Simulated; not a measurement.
# 2H-LaI2 monolayer in a perpendicular field, part 2 of 3

Aim: how the 2H-LaI2 monolayer screens a field along its normal, and what the field does to its bands. A positive field points along +c.

Plane-wave DFT, PBE-D3(BJ), built-in PAW.

So far. Step 2 (Relaxing the slab): The lattice constant a goes from 4.442 to 4.247 Å.

**3. Atoms held, field 0**

A sawtooth potential applies the field, turning back in the middle of the vacuum. With the dipole correction the typed value is the field outside the slab. The induced dipole is small, so the SCF threshold is tight.

The cell differs from the one that the last finished run ended in (c 39.793 → 22.253 Å).

Input file input.yaml:

```yaml
crystal:
  lattice:
    - [4.2468110401, 0.0, 0.0]
    - [-2.12340552, 3.6778462458, 0.0]
    - [0.0, 0.0, 22.252927712]
  atoms:
    - { symbol: I, position: [0.3333333333, 0.6666666667, 0.4044411646], spin: 0.01 }
    - { symbol: La, position: [0.0, 0.0, 0.5], spin: 0.38 }
    - { symbol: I, position: [0.3333333333, 0.6666666667, 0.5955588354], spin: 0.01 }
magnetization:
  spin_polarized: true
kpoints:
  mp_grid: { grid: [12, 12, 1] }
  band_path:
    path: [[0, 0, 0], [0.5, 0, 0], [0.33333333, 0.33333333, 0], [0, 0, 0]]
    npoints: 16
hamiltonian:
  xc: pbe
  dispersion: d3bj
scf:
  occupations: { method: fermi_dirac, width: 0.02585 }
  convergence: { dr2_threshold: 1.0e-10 }
efield:
  axis: 3
  dipole_correction: true
  ramp_position: 0.97
  ramp_width: 0.06
  amplitude: 0
output:
  dos: { projected: true, e_range: [-6, 5] }
  write_potential: true
  write_density: true
  volumetric_format: npy
  elf: true
```

On the command line:

```
dft run input.yaml --threads 4 --pin off --max-ram 6144MiB --backend cpu --events-out ev --progress --plain --runs-dir out
```

Numbers of over 12 decimals in the logs are rounded to 6 here.

Log:

```text
La: projections on atomic orbitals take those of the free atom [Kr 4d10] 4f0 5s2 5p6 5d1 6s2, of charge +0.00 (hamiltonian.pseudopotentials.projection_atoms); the dataset's partial waves leave at most 1.9e-5 of an orbital's norm unspanned inside its sphere
[...]
Crystal: 3 atoms, lattice volume = 347.571 Å³
Basis set: ecut = 420 eV, 6765 PW (Γ)
Bands: 28, of which v1, the nominal top of the filled ones, is band 23 counted from 1 (22 counted from 0)
Symmetry: 6 space group operations
k-points: 19 of 144 (time reversal used)
[...]
Starting moments: Σ|m| = 0.4 μB on 3 of 3 sites
[...]
SCF iter   1: F=—  HF=-21280.856200 eV  |F-HF|=—  |Δ(HF+E_count)|=         —  Δρ=5.69e-3 (↑5.69e-3 ↓4.79e-3)  dr2=1.41e0  dr2_m=1.57e-2  M=0.306 μB ∫|m|=0.314 μB  β_m=1.00  ethr=3.07e-3  p=0.000 e·Å  D=7.82e-14 V/Å  ΔV_dip=-0.00 eV  dr2_dipole=3.81e-12  V_vac-E_F(+/−)=5.17/5.17 eV  ⟨swp⟩=1.0  Hψ=6296  notcnv=0
[...]
efield: sawtooth ramp at fractional position 0.9700 (set: `efield.ramp_position`, or a place that a band, a saddle search or an elastic batch's reference lends), width 0.0600; the density the first Hamiltonian is built on has a dipole p = 0.000 e·Å; the dipole correction subtracts the counter field D = 7.82e-14 V/Å, which shifts the + side's vacuum level by -0.00 eV against the − side's; the planar-averaged density in the ramp window peaks in size at 7.0e-6 e/Å³
[...]
SCF iter   2: F=—  HF=-21280.786929 eV  |F-HF|=—  |Δ(HF+E_count)|=   6.93e-2  Δρ=3.70e-3 (↑3.70e-3 ↓3.07e-3)  dr2=5.48e-1  dr2_m=7.67e-3  M=0.652 μB ∫|m|=0.655 μB  β_m=0.47  ethr=3.07e-3  p=-0.000 e·Å  D=-9.01e-7 V/Å  ΔV_dip=0.00 eV  dr2_dipole=4.54e-12  V_vac-E_F(+/−)=4.66/4.66 eV  ⟨swp⟩=2.0  Hψ=1277  notcnv=0
density mixer auto → msr1: a metal under ldos (density of states about μ 0.97 of a free-electron gas's, 54 screened modes)
SCF iter   3: F=—  HF=-21280.905817 eV  |F-HF|=—  |Δ(HF+E_count)|=   1.19e-1  Δρ=2.71e-3 (↑2.71e-3 ↓2.24e-3)  dr2=2.74e-2  dr2_m=1.56e-2  M=0.998 μB ∫|m|=1.007 μB  β_m=0.67  ethr=1.22e-3  p=-0.000 e·Å  D=-1.77e-6 V/Å  ΔV_dip=0.00 eV  dr2_dipole=2.09e-12  V_vac-E_F(+/−)=3.91/3.91 eV  ⟨swp⟩=3.4  Hψ=1724  notcnv=0  defer=2
[...]
SCF iter  13: F=-21280.944954 eV  HF=-21280.944954 eV  |F-HF|=3.64e-12  |Δ(HF+E_count)|=  1.46e-11  Δρ=2.29e-8 (↑2.29e-8 ↓1.64e-8)  dr2=1.35e-11  dr2_m=4.82e-13  M=1.000 μB ∫|m|=1.032 μB  ethr=1.00e-12  p=-0.000 e·Å  D=-3.21e-7 V/Å  ΔV_dip=0.00 eV  dr2_dipole=3.70e-12  V_vac-E_F(+/−)=3.76/3.76 eV  ⟨swp⟩=5.1  Hψ=3807  notcnv=0
SCF 1 converged in 13 iterations: F = -21280.944954 eV  dr2 = 1.35e-11
[...]
the search or the solves at the SCF's close seem to have found levels that the self-consistency loop had missed (the run counts 1). By its estimate they hold under 1e-12 electrons; where the run keeps them, the occupations were computed again with them
[...]
NSCF: frozen V_eff on 49 k-points
efield: sawtooth ramp at fractional position 0.9700 (kept from the solve that this one continues, or follows in the run), width 0.0600; the density the first Hamiltonian is built on has a dipole p = -0.000 e·Å; the dipole correction subtracts the counter field D = -3.21e-7 V/Å, which shifts the + side's vacuum level by +0.00 eV against the − side's; the planar-averaged density in the ramp window peaks in size at 7.1e-6 e/Å³
SCF converged after 13 iterations
Magnetization: 0.9999 μB (23.0000 up, 22.0000 down)
Absolute magnetization: 1.0333 μB (∫|ρ↑−ρ↓|, with the PAW one-centre terms)
[...]
Per-site moments (μB) at R_I (Å): [(0.010967, 1.338793), (0.380387, 1.338793), (0.010967, 1.338793)]
Free energy (F): -21280.944954 eV
[...]
Internal energy: -21280.944940 eV  (E = F + TS)
E sigma→0 (E₀):  -21280.944947 eV
Entropy (-TS):   -0.000014 eV (-0.005 meV/atom)
Fermi energy:    0.511255 eV
Dipole field:    D = 0.000002 V/Å  (p = 0.000003 e·Å, saw-weighted, corrected)
Work function:   Φ+ = 3.7563 eV   Φ− = 3.7563 eV
Levels:          The Fermi level and band energies are counted from a zero that moves with the ramp; work functions are not
[...]
--- Band table (eV; the first three rows and the last of 38) ---
  k-point 0 ↑: bands = [... 19 lower, -2.6678, -2.5303, -2.5303, 0.2163, 1.0018, 1.3989, 1.3989, 1.5498, ... 1 higher]
  k-point 1 ↑: bands = [... 19 lower, -2.6623, -2.5873, -2.5857, 0.1939, 1.0774, 1.3747, 1.3749, 1.5261, ... 1 higher]
  k-point 2 ↑: bands = [... 19 lower, -2.7326, -2.7283, -2.6528, 0.0843, 1.1443, 1.3393, 1.4179, 1.4785, ... 1 higher]
  k-point 18 ↓: bands = [... 19 lower, -3.5725, -3.3089, -3.1976, 1.3242, 1.4385, 1.4982, 1.5537, 1.6721, ... 1 higher]
```

The job ended after 19 s (4 threads of Intel Xeon Platinum 8488C (Sapphire Rapids), shared host; peak memory 0.94 GiB).

This step gave:

- total moment: 0.9999 μB
- site moments: 0.01097, 0.3804, 0.01097 μB
- dipole along the normal: 3.15e-6 e·Å
- gap along the path: 0.3586 eV
- ionisation energy, upper face: 3.914 eV
- electron affinity, upper face: 3.555 eV
- gap, the smaller of path and mesh: 0.3586 eV

Running mean over a fixed 2.5 Å (it still follows the layers) of the planar mean; the ramp of the sawtooth is left out. The electron's electrostatic potential energy less the Fermi level by z:

```
z (Å)  electron's electrostatic potential energy less the Fermi level (eV)
    3                                                                 3.76
    4                                                                 3.76
    5                                                                 3.75
    6                                                                 3.72
    7                                                                 3.02
    8                                                                0.670
    9                                                                -1.91
   10                                                                -4.98
   11                                                                -6.43
   12                                                                -5.71
   13                                                                -2.65
   14                                                              -0.0171
   15                                                                 2.46
   16                                                                 3.68
   17                                                                 3.75
   18                                                                 3.76
   19                                                                 3.76
```

The density of states has structure finer than the step of the table below, so its rows give means over 0.2 eV, whole bins alone (the curve runs from -6 to 0.78 eV). Peaks (eV: height): total -4.73: 9.52, -4.65: 10.1, -4.26: 11.3, -4.13: 8.01, -3.90: 8.49, -3.55: 9.96, -3.19: 11.2; up -4.73: 5.67, -4.32: 5.46, -4.21: 6.64, -3.96: 4.47, -3.60: 5.85, -3.19: 6.39, 0.73: 6.81; down -4.65: 7.62, -4.26: 5.73, -4.13: 7.06, -3.90: 5.06, -3.55: 6.13, -3.16: 5.10, 0.51: 4.45.

The density of states by energy, zero at the Fermi level of the run, which the smearing sets inside the gap; means over each step; values in states/eV a cell:

```
energy (eV)   total       up   down
       -5.4       0        0      0
       -5.2   0.368    0.368      0
       -5.0    2.34     1.56  0.778
       -4.8    5.99     3.67   2.32
       -4.6    6.36     1.99   4.37
       -4.4    3.71     2.49   1.22
       -4.2    7.94     3.35   4.59
       -4.0    3.92     2.27   1.64
       -3.8    6.28     2.96   3.32
       -3.6    7.78     3.83   3.95
       -3.4    6.44     3.20   3.25
       -3.2    8.22     4.05   4.17
       -3.0    1.29    0.262   1.03
       -2.8       0        0      0
       -2.6       0        0      0
       -2.4       0        0      0
       -2.2       0        0      0
       -2.0       0        0      0
       -1.8       0        0      0
       -1.6       0        0      0
       -1.4       0        0      0
       -1.2       0        0      0
       -1.0       0        0      0
       -0.8  0.0923   0.0923      0
       -0.6    3.05     3.05      0
       -0.4    1.46     1.46      0
       -0.2   0.269    0.269      0
        0.0       0        0      0
        0.2    1.07        0   1.07
        0.4    2.85  0.00709   2.85
        0.6    2.72     1.78  0.933
```

Projected DOS per atom over height of the atomic layer and energy from the Fermi level. Layers: I La I from below.

Values in states/eV, 22 rows by 3 columns, each cell a mean:
```
0.10 3.17 0.10
0.07 1.74 0.07
0.00 0.01 0.00
0.05 0.90 0.05
0.10 1.90 0.10
0.00 0.00 0.00
0.00 0.00 0.00
0.00 0.00 0.00
0.00 0.00 0.00
0.00 0.00 0.00
0.00 0.00 0.00
0.00 0.00 0.00
2.15 0.49 2.15
3.24 0.62 3.24
2.90 0.87 2.90
2.00 0.66 2.00
2.40 0.98 2.40
2.51 1.22 2.51
1.29 0.76 1.29
0.12 0.08 0.12
0.00 0.00 0.00
0.00 0.00 0.00
```
Columns: height of the atomic layer (Å) from 9 to 13.3; rows upwards: energy from the Fermi level (eV) from -5.96 to 0.7.

Projected DOS per atom, spin up over height of the atomic layer and energy from the Fermi level. Layers: I La I from below.

Values in states/eV, 22 rows by 3 columns, each cell a mean:
```
0.06 2.03 0.06
0.00 0.00 0.00
0.00 0.01 0.00
0.05 0.90 0.05
0.10 1.90 0.10
0.00 0.00 0.00
0.00 0.00 0.00
0.00 0.00 0.00
0.00 0.00 0.00
0.00 0.00 0.00
0.00 0.00 0.00
0.00 0.00 0.00
0.91 0.23 0.91
1.61 0.31 1.61
1.49 0.44 1.49
0.91 0.30 0.91
1.34 0.58 1.34
1.07 0.54 1.07
0.79 0.50 0.79
0.12 0.08 0.12
0.00 0.00 0.00
0.00 0.00 0.00
```
Columns: height of the atomic layer (Å) from 9 to 13.3; rows upwards: energy from the Fermi level (eV) from -5.96 to 0.7.

Projected DOS per atom, spin down over height of the atomic layer and energy from the Fermi level. Layers: I La I from below.

Ten even steps from '0' (0.00 states/eV) to '9' (1.74 states/eV), each cell a mean:
```
060
090
000
000
000
000
000
000
000
000
000
000
717
919
828
626
626
838
212
000
000
000
```
Columns: height of the atomic layer (Å) from 9 to 13.3; rows upwards: energy from the Fermi level (eV) from -5.96 to 0.7.

Deep bands are left out, so band numbers here count from the lowest band kept and differ from the log's. Electronic bands along the path, in eV, zero at the Fermi level of the run, which the smearing sets inside the gap; # counts the bands kept:

```
  point  up #7  up #8  up #9  up #10  down #7  down #8  down #9  down #10
      Γ  -0.29   0.49   0.89    0.89     0.50     0.83     1.10      1.10
halfway  -0.59   0.68   0.82    0.91     0.35     0.90     1.04      1.04
      M  -0.69   0.76   0.81    0.85     0.20     0.92     1.03      1.04
halfway  -0.46   0.77   0.84    0.87     0.47     0.99     1.01      1.02
      K  -0.16   0.66   0.84    0.95     0.81     0.93     0.99      1.04
halfway  -0.59   0.68   0.82    0.91     0.39     0.89     1.02      1.04
      Γ  -0.29   0.49   0.89    0.89     0.50     0.83     1.10      1.10
```

Spin density in the ca plane at fractional y = 0.667, with atoms of I within 0.2 Å of it.

Ten even steps from '0' (-0.003 e/Å³) to '9' (0.066 e/Å³), each cell a mean:
```
00000000000000000000001368631100000000000000
00000000000000000000011379731100000000000000
00000000000000000000001368631100000000000000
00000000000000000000001245421000000000000000
00000000000000000000000123211000000000000000
00000000000000000000000011100000000000000000
00000000000000001100000000000000001000000000
00000000000000001100000000000000001000000000
00000000000000000000000011100000000000000000
00000000000000000000000122210000000000000000
00000000000000000000001245421000000000000000
```
Columns run along c (16.0 Å, from fractional 0.09 to 0.81 of the cell), rows up along a (4.2 Å). Atoms in or near the plane, at fractional coordinates: I at (0.40, 0.33), I at (0.60, 0.33).

ELF in the ca plane at fractional y = 0.667, with atoms of I within 0.2 Å of it. It is the smooth field of the valence electrons, not physical close to the nuclei.

Values, 6 rows by 16 columns, each cell a mean:
```
0.00 0.00 0.00 0.00 0.00 0.04 0.17 0.20 0.17 0.42 0.11 0.22 0.11 0.01 0.00 0.00
0.00 0.00 0.00 0.00 0.01 0.11 0.34 0.36 0.16 0.33 0.19 0.40 0.25 0.04 0.00 0.00
0.00 0.00 0.00 0.00 0.08 0.51 0.72 0.67 0.39 0.12 0.59 0.67 0.71 0.30 0.02 0.00
0.00 0.00 0.00 0.01 0.16 0.68 0.54 0.38 0.56 0.24 0.60 0.32 0.72 0.47 0.05 0.00
0.00 0.00 0.00 0.01 0.14 0.66 0.60 0.44 0.54 0.21 0.62 0.40 0.73 0.44 0.05 0.00
0.00 0.00 0.00 0.00 0.05 0.41 0.71 0.69 0.30 0.13 0.51 0.70 0.65 0.22 0.02 0.00
```
Columns run along c (16.0 Å, from fractional 0.09 to 0.81 of the cell), rows up along a (4.2 Å). Atoms in or near the plane, at fractional coordinates: I at (0.40, 0.33), I at (0.60, 0.33).

Electrostatic potential energy in the ca plane at fractional y = 0.667, with atoms of I within 0.2 Å of it. With pseudopotentials it is smooth inside the atoms' cores, unlike the true potential.

Ten even steps from '0' (-19 eV) to '9' (4 eV), each cell a mean:
```
99999999999999999999987655567889999999999999
99999999999999999999987654467899999999999999
99999999999999999999987655567899999999999999
99999999999999999987788766678887889999999999
99999999999999998631257877787521368999999999
99999999999999997102105888885002016899999999
99999999999999985059812788883079704899999999
99999999999999985069812789873079704899999999
99999999999999996113204788885013106899999999
99999999999999998621147887887511258999999999
99999999999999999877788776678877789999999999
```
Columns run along c (16.0 Å, from fractional 0.09 to 0.81 of the cell; values clipped at the 3rd and 97th percentile), rows up along a (4.2 Å). Atoms in or near the plane, at fractional coordinates: I at (0.40, 0.33), I at (0.60, 0.33).

The gap is 0.36 eV, with the valence edge 3.91 eV and the conduction edge 3.56 eV under the upper vacuum level. Spin-orbit coupling, left out in this run, matters for the bands of elements this heavy.

**4. Single point, field 0.1 V/Å**

input.yaml: that of step 3 with these lines changed.

```diff
@@ -27,5 +27,4 @@
   ramp_width: 0.06
-  amplitude: 0
+  amplitude: 0.1
 output:
-  dos: { projected: true, e_range: [-6, 5] }
   write_potential: true
@@ -33,2 +32 @@
   volumetric_format: npy
-  elf: true
```

Log:

```text
[...]
Crystal: 3 atoms, lattice volume = 347.571 Å³
Basis set: ecut = 420 eV, 6765 PW (Γ)
Bands: 28, of which v1, the nominal top of the filled ones, is band 23 counted from 1 (22 counted from 0)
Symmetry: 6 space group operations
k-points: 19 of 144 (time reversal used)
[...]
Starting moments: Σ|m| = 0.4 μB on 3 of 3 sites
[...]
k-point 1 ↑: bands = [... 19 lower, -2.6686, -2.5864, -2.5805, 0.1934, 1.0769, 1.3742, 1.3743, 1.5257, ... 1 higher]
  k-point 2 ↑: bands = [... 19 lower, -2.7347, -2.7325, -2.6473, 0.0838, 1.1437, 1.3388, 1.4174, 1.4781, ... 1 higher]
  k-point 18 ↓: bands = [... 19 lower, -3.5750, -3.3085, -3.1961, 1.3237, 1.4380, 1.4978, 1.5532, 1.6717, ... 1 higher]
[key lines of the parts left out:]
SCF converged after 13 iterations
Magnetization: 0.9999 μB (23.0000 up, 22.0000 down)
Free energy (F): -21280.947597 eV
Fermi energy:    0.510741 eV
Dipole field:    D = 0.027513 V/Å  (p = 0.052847 e·Å, saw-weighted, corrected)
```

Wall time 20 s (4 threads); peak memory 0.94 GiB.

The dipole is 0.0528 e·Å, and the gap 0.359 eV.

[end of part 2 of 3]

[Logs are printed without paths, hosts, clocks, repeated set-up lines and the standing remarks that a program may print on its own settings, such as how far it seeks lower states.]

[Hosts, paths, dates, database ids (printed as entryN), source tags and the programs' standing remarks are cut or masked in the printed files.]

[Maps of the electrostatic potential energy from the program leave out the sawtooth potential of an applied field or a dipole correction, so their vacuum need not be flat; planar profiles and work functions include it.]
